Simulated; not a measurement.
# Quasiparticle gap of MgI2/MgI2 (1T multilayer)

Aim: the quasiparticle gap of MgI2/MgI2 (1T multilayer), starting from PBEsol.

Main program and level: unnamed code; PBEsol, then G0W0 on it, plane waves, PAW.

Most raw output is cut from this account.

## Step 1: Starting point

The cell holds 6 atoms: 2 Mg and 4 I. Its edges and angles: a = 4.210 Å, b = 4.210 Å, c = 47.000 Å, α = 90.0°, β = 90.0°, γ = 120.0°. It derives from I2Mg1. Regions: layer 1 (MgI2), 3 atoms (1 Mg and 2 I); layer 2 (MgI2), 3 atoms (1 Mg and 2 I). Vacuum lies along c.

The start is a generated structure, not a measured one. At the settings of the band run the largest force is still 0.07 eV/Å. Spin-orbit coupling is left out unless a step names it. The default PAW set here is soft_2. Its files were made with PBE. The Coulomb interaction is cut off across the vacuum.

## Step 2: Relaxing the structure

A relaxation at this level of theory: leftover forces would pass straight into the levels.

This step: DFT, PBEsol-D3(BJ), plane waves, PAW.

input.yaml

```yaml
crystal:
  lattice:
    - [4.21, 0.0, 0.0]
    - [-2.105, 3.6459669499, 0.0]
    - [0.0, 0.0, 47.0]
  atoms:
    - { symbol: Mg, position: [0.0, 0.0, 0.4304255319] }
    - { symbol: I, position: [0.3333333333, 0.6666666667, 0.4659574468] }
    - { symbol: I, position: [0.6666666667, 0.3333333333, 0.3948936171] }
    - { symbol: Mg, position: [0.0, 0.0, 0.5695744681] }
    - { symbol: I, position: [0.3333333333, 0.6666666667, 0.6051063829] }
    - { symbol: I, position: [0.6666666667, 0.3333333333, 0.5340425532] }
  periodic: [true, true, false]
kpoints:
  mp_grid: { grid: [6, 6, 1] }
hamiltonian:
  xc: pbesol
  dispersion: d3bj
scf:
  occupations: { method: fermi_dirac, width: 0.02 }
relax:
  f_tol: 0.01
  max_steps: 100
  cell: {}
```

Run with:

```console
$ dft run input.yaml --threads 8 --pin off --max-ram 17510MiB --backend cpu --events-out ev --progress --plain --runs-dir out
```

The job ended after 12 s (8 threads of Arm Neoverse V1, shared host; peak memory 1.5 GiB; 89 s of CPU time).

The steps of the relaxation:

```
step  energy less that of the first step (eV)  largest force component (eV/Å)  volume (Å³)
   1                                   0.0000                          0.2294       721.43
   2                                  -0.0852                          0.0720       695.34
   3                                  -0.0794                          0.2159       661.76
   4                                  -0.1059                          0.0384       675.17
   5                                  -0.1065                          0.0054       673.15
  6*                                  -0.1049                          0.0055       673.15
```

Relaxation steps marked * repeat the geometry before them on a plane-wave basis chosen anew for their cell, so energy and pressure can jump there. Relaxation step 3 was tried and not accepted.

Forces are held to the 12 operations that the run works with; a distortion that breaks them can't arise in this run.

```
cell as run  before  after  change
      a (Å)   4.210  4.067  -3.4 %
      b (Å)   4.210  4.067  -3.4 %
```

The atoms that moved most (Å, along periodic axes as changes of fractional coordinates times the final cell, across vacuum about the mean position):

```csv
atom,dx,dy,dz,length
I3,0.000,0.000,-0.040,0.040
I5,0.000,0.000,0.040,0.040
Mg1,0.000,0.000,-0.032,0.032
Mg4,0.000,0.000,0.032,0.032
I6,0.000,0.000,0.027,0.027
I2,0.000,0.000,-0.027,0.027
```

The relaxed structure:

```xyz
6
Lattice="4.0667 0.0000 0.0000 -2.0333 3.5219 0.0000 0.0000 0.0000 47.0000" Properties=species:S:1:pos:R:3
Mg    0.0000    0.0000   20.1984
I     0.0000    2.3479   21.8728
I     2.0333    1.1740   18.5205
Mg    0.0000    0.0000   26.8016
I     0.0000    2.3479   28.4795
I     2.0333    1.1740   25.1272
```

## Step 3: The PBEsol band structure

Levels along a band path, at the cheap level, show where the edges lie and whether the meshes to come will hold them.

This step: DFT, PBEsol, plane waves, PAW.

The cell differs from the one that the last finished run ended in (c 47.000 → 43.100 Å).

input.yaml

```yaml
crystal:
  lattice:
    - [4.0666847973, 0.0, 0.0]
    - [-2.0333423986, 3.5218523436, 0.0]
    - [0.0, 0.0, 43.1]
  atoms:
    - { symbol: Mg, position: [0.0, 0.0, 0.4233971977] }
    - { symbol: I, position: [0.3333333333, 0.6666666667, 0.4622465358] }
    - { symbol: I, position: [0.6666666667, 0.3333333333, 0.384465235] }
    - { symbol: Mg, position: [0.0, 0.0, 0.5766028023] }
    - { symbol: I, position: [0.3333333333, 0.6666666667, 0.615534765] }
    - { symbol: I, position: [0.6666666667, 0.3333333333, 0.5377534642] }
  periodic: [true, true, false]
kpoints:
  mp_grid: { grid: [6, 6, 1] }
  band_path:
    path:
      - [0, 0, 0]
      - [0.5, 0, 0]
      - [0.3333333333333, 0.3333333333333, 0]
      - [0, 0, 0]
    npoints: 10
hamiltonian:
  xc: pbesol
scf:
  occupations: { method: fermi_dirac, width: 0.02 }
  n_extra_bands: 6
output:
  eigenvalues: true
  forces: true
  stress: true
  write_density: true
  write_potential: true
  elf: true
  volumetric_format: npy
```

The job ended after 6 s (8 threads; peak memory 1.7 GiB; 45 s of CPU time).

Numbers from this step:

```yaml
filled_bands: 44
gap: 3.530 eV
valence_top_at: Γ
conduction_bottom_at: M
least_direct_gap: 3.978 eV
cell_height: 43.1 Å
thickness_between_outer_atoms: 9.959 Å
ionisation_potential_top_face: 6.246 eV
electron_affinity_top_face: 2.716 eV
```

The gap is indirect, with the least direct gap 0.45 eV higher.

The electronic bands at the labelled points (eV, zero at the top of the highest nominally filled band):

```
  point  band 41  band 42  band 43  band 44  band 45  band 46  band 47  band 48
      Γ    -0.07    -0.07     0.00     0.00     3.98     4.53     4.80     4.86
halfway    -0.84    -0.38    -0.37    -0.21     4.36     4.64     5.36     5.54
      M    -0.95    -0.86    -0.67    -0.48     3.53     3.60     4.93     5.14
halfway    -1.13    -1.07    -0.78    -0.68     4.05     4.21     5.70     5.93
      K    -1.23    -1.23    -0.73    -0.73     4.00     4.66     5.88     5.88
halfway    -0.88    -0.71    -0.62    -0.35     4.79     4.86     5.87     5.87
      Γ    -0.07    -0.07     0.00     0.00     3.98     4.53     4.80     4.86
```

Valence density in the ca plane at fractional y = 0.000, with atoms of Mg within 0.2 Å of it. It is the smooth field of the valence electrons, not physical close to the nuclei.

Values in e/Å³, 6 rows by 16 columns, each cell a mean:
```
 0  0  0  0  0  0  0  0  3  3  0  0  0  0  0  6
 0  0  0  0  0  0  0  0  0  0  0  0  0  0  0  0
 0  0  0  0  0  0  0  0  0  0  0  0  0  0  0  0
 0  0  0  0  0  0  0  0  0  0  0  0  0  0  0  0
 0  0  0  0  0  0  0  0  0  0  0  0  0  0  0  0
 0  0  0  0  0  0  0  0  6  6  0  0  0  0  0 11
```
Columns run along c (16.0 Å, from fractional 0.22 to 0.59 of the cell), rows up along a (4.1 Å). Atoms in or near the plane, at fractional coordinates: Mg at (0.42, 0.00), Mg at (0.58, 0.00).

ELF in the ca plane at fractional y = 0.000, with atoms of Mg within 0.2 Å of it. It is the smooth field of the valence electrons, not physical close to the nuclei.

Ten even steps from '0' (0.00) to '9' (0.75), each cell a mean:
```
00000000000000000000111445301100000000110444
00000000000000000123331132023321000012331133
00000000000000012467775101377764100256775200
00000000000000135899998412699997301589998522
00000000000000257999998423699998401699998522
00000000000001258999998412699999501699998522
00000000000000147899998423699998401599998522
00000000000000024678986311589886200378887311
00000000000000001235552011145542100134553111
00000000000000000001210354112110000001220255
00000000000000000000101534301000000000001433
```
Columns run along c (16.0 Å, from fractional 0.22 to 0.59 of the cell), rows up along a (4.1 Å). Atoms in or near the plane, at fractional coordinates: Mg at (0.42, 0.00), Mg at (0.58, 0.00).

## Step 4: The quasiparticle correction

G0W0 replaces the xc potential by the self-energy, built once from these orbitals. Only a window of levels is corrected, while the sums run over the empty bands that the input names.

This step: G0W0 on PBEsol, plane waves, PAW.

input.yaml, the sections that differ from step 3:

```yaml
kpoints:
  mp_grid: { grid: [3, 3, 1] }
scf:
  occupations: { method: fixed }
  convergence: { dr2_threshold: 1.0e-10 }
gw:
  n_empty_bands: 734
  ecut_chi: 65.0
  qp_bands: [v2, c2]
  qp_kpoints: band_edges
  screening: { model: contour_deformation }
# crystal, hamiltonian: as in step 3
# output: removed
```

It took 98 s on 8 threads; peak memory 5.8 GiB.

Numbers from this step:

```
bands summed                                 : 778
plane waves in the screening matrix          : 759
q-points in the mesh                         : 9
G0W0 gap on the mesh                         : 5.571 eV
k of the valence top                         : 0, 0, 0
k of the conduction bottom                   : 0, 0.3333, 0
starting gap on the mesh                     : 3.885 eV
Z at the valence top                         : 0.7881
Z at the conduction bottom                   : 0.8058
least direct G0W0 gap on the computed points : 5.670 eV
```

The gap on the mesh goes from 3.88 eV to 5.57 eV, a correction of +1.69 eV. Between the two edge states, bare exchange in place of the xc potential would open the gap by 7.07 eV, and correlation takes back 5.39 eV. The start differs from the 3.53 eV found before because this mesh misses an edge.

Limits: finite bands, cutoff and mesh; coarse mesh for a sheet; no spin-orbit coupling. v1 is the top filled band, c1 the lowest empty one. The levels before and after the correction (eV, zero at the valence-band top of each column):

|  | conduction bottom | valence top |
| --- | --- | --- |
| Kohn-Sham | 3.88 | 0.00 |
| G0W0 | 5.57 | 0.00 |

|  | level | occupation | energy (eV) |
| --- | --- | --- | --- |
| Kohn-Sham | Γ v2-v1 | 2 | 0.000 |
| Kohn-Sham | Γ c1 | 0 | 3.962 |
| Kohn-Sham | Γ c2 | 0 | 4.512 |
| Kohn-Sham | (0 0.333 0) v2 | 2 | -0.524 |
| Kohn-Sham | (0 0.333 0) v1 | 2 | -0.350 |
| Kohn-Sham | (0 0.333 0) c1 | 0 | 3.885 |
| Kohn-Sham | (0 0.333 0) c2 | 0 | 4.119 |
| G0W0 | Γ v2-v1 | 2 | 0.000 |
| G0W0 | Γ c1 | 0 | 5.670 |
| G0W0 | Γ c2 | 0 | 6.302 |
| G0W0 | (0 0.333 0) v2 | 2 | -0.591 |
| G0W0 | (0 0.333 0) v1 | 2 | -0.366 |
| G0W0 | (0 0.333 0) c1 | 0 | 5.571 |
| G0W0 | (0 0.333 0) c2 | 0 | 5.826 |

How the two edges are built up, in eV (the quasiparticle level is the starting level plus Σx plus Σc less Vxc):

| run | edge | start | Σx | Σc | Vxc | Z | QP |
| --- | --- | --- | --- | --- | --- | --- | --- |
| G0W0 | valence top | -6.21 | -18.04 | 1.86 | -15.28 | 0.79 | -7.11 |
| G0W0 | conduction bottom | -2.32 | -6.51 | -3.53 | -10.82 | 0.81 | -1.54 |

## Step 5: What spin-orbit coupling does to the gap

The many-body steps leave out spin-orbit coupling, so its effect is taken from a two-component run, with twice the bands.

This step: DFT, PBEsol with spin-orbit coupling, plane waves, PAW.

input.yaml, the sections that differ from step 4:

```yaml
kpoints:
  mp_grid: { grid: [6, 6, 1] }
  band_path:
    path: [[0.0, 0.0, 0.0], [0.5, 0.0, 0.0], [0.3333333333, 0.3333333333, 0.0]]
    npoints: 1
scf:
  occupations: { method: fixed }
  n_extra_bands: 12
magnetization:
  noncollinear: true
  spin_orbit: true
output:
  eigenvalues: true
  forces: true
  stress: true
  write_density: true
  write_potential: true
  elf: true
  volumetric_format: npy
# crystal, hamiltonian: as in step 4
# gw: removed
```

The job ended after 35 s (8 threads; peak memory 4.5 GiB; 4.5 min of CPU time).

Numbers from this step:

| Property | Result |
| --- | --- |
| gap | 3.165 eV |
| valence top at | Γ |
| conduction bottom at | M |
| least direct gap | 3.616 eV |
| cell height | 43.1 Å |
| thickness between outer atoms | 9.959 Å |
| ionisation potential (top face) | 5.871 eV |
| electron affinity (top face) | 2.706 eV |

The gap stands −0.36 eV against PBEsol.

With spin-orbit coupling the PBEsol gap goes from 3.530 eV to 3.165 eV, a change of −0.365 eV, read at the same corners and edge points and on the mesh. Added to the G0W0 gap, 5.571 eV, it gives 5.206 eV.

## Step 6: Summary of results

```
PBEsol gap                 : 3.53 eV, indirect
G0W0 gap on the mesh       : 5.57 eV, from k = Γ to k = (0.000, 0.333, 0.000)
with the spin-orbit change : 5.21 eV
GW settings                : 3×3×1 mesh, 734 empty bands, screening to 65 eV
known limits               : not at the basis limit; coarse mesh for a sheet
```

In words: The starting gap on the GW mesh lies 0.36 eV above that of the first step, which used other files or more points, so the gap over the zone is lower by roughly that much. The correction moves the gap on the mesh from 3.88 eV to 5.57 eV (+1.69 eV): the valence edge shifts by −0.90 eV and the conduction edge by +0.78 eV on the run's own scale; in a sheet such absolute shifts are far from their band limit. Z is 0.79 and 0.81 at the edges, as usual for well-defined quasiparticles. The GW step took 98 s, about 16 times the 6 s of the PBEsol step. The run is at finite bands, cutoff and mesh; with a second rung (346 bands and 36 eV gave 5.44 eV, 778 bands and 65 eV 5.57 eV), a line in one over the bands estimates the limit at 5.68 eV on this mesh. The mesh in the plane is coarse for a sheet; gap and any exciton binding can still move on denser ones.

[Paths, hosts, dates, memory and timing lines, banners, echoed tables and standing remarks are left out of the program output.]

[Logs are printed without paths, hosts, clocks, repeated set-up lines and the standing remarks that a program may print on its own settings, such as how far it seeks lower states.]

[Runs of the session that timed out or met a known fault of the program may be left out.]

[Cells called generated may have been cut or substituted from an entry of the Crystallography Open Database or the Materials Project.]

[Hosts, paths, dates, database ids (printed as entryN), source tags and the programs' standing remarks are cut or masked in the printed files.]
